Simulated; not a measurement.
Two G0W0 runs on Zr2CO2/Zr2CO2 (MXene bilayer).

The cell holds 10 atoms: 2 C, 4 Zr and 4 O. Cell: a = 3.260 Å, b = 3.260 Å, c = 47.900 Å, α = 90.0°, β = 90.0°, γ = 120.0°. Regions: layer 1 (Zr2CO2), 5 atoms (1 C, 2 Zr and 2 O); layer 2 (Zr2CO2), 5 atoms (1 C, 2 Zr and 2 O). Vacuum lies along c.

```xyz
10
Lattice="3.2600 0.0000 0.0000 -1.6300 2.8232 0.0000 0.0000 0.0000 47.9000" Properties=species:S:1:pos:R:3
C     0.0000    0.0000   20.0434
Zr    0.0000    1.8822   21.4241
Zr    1.6300    0.9411   18.6627
O     1.6300    0.9411   22.3231
O     0.0000    1.8822   17.7643
C     0.0000    0.0000   27.8566
Zr    1.6300    0.9411   29.2373
Zr    0.0000    1.8822   26.4759
O     0.0000    1.8822   30.1357
O     1.6300    0.9411   25.5769
```

The structure was relaxed with LDA. The runs that relaxed it are not among those shown.

The first (start LDA, 6×6×1 mesh, 408 empty bands, screening to 55 eV, PAW set soft_1 files; 8 threads of Arm Neoverse V2, shared host) gave, on its mesh: starting gap 0.87 eV, G0W0 gap 1.54 eV, mean of 1 + 4πα/V (set by the cell height) 3.68, 3.4 min.

The second changes empty bands from 408 to 164 and screening cutoff (eV) from 55.0 to 30. What does it give?

It gave: starting gap 0.87 eV, G0W0 gap 1.46 eV, mean of 1 + 4πα/V (set by the cell height) 3.69, 49 s. The G0W0 gap moves by −0.08 eV, +0.0001 eV from the start and −0.08 eV from the correction. Σc changes by +0.26 eV at the valence top and +0.18 eV at the conduction bottom, and Σx − Vxc between them by +0.0001 eV.

Limits: not at the basis limit; coarse mesh for a sheet; no spin-orbit coupling.

[Paths, hosts, dates, memory and timing lines, banners, echoed tables and standing remarks are left out of the program output.]

[Logs are printed without paths, hosts, clocks, repeated set-up lines and the standing remarks that a program may print on its own settings, such as how far it seeks lower states.]

[Runs of the session that timed out or met a known fault of the program may be left out.]

[Cells called generated may have been cut or substituted from an entry of the Crystallography Open Database or the Materials Project.]

[Hosts, paths, dates, database ids (printed as entryN), source tags and the programs' standing remarks are cut or masked in the printed files.]
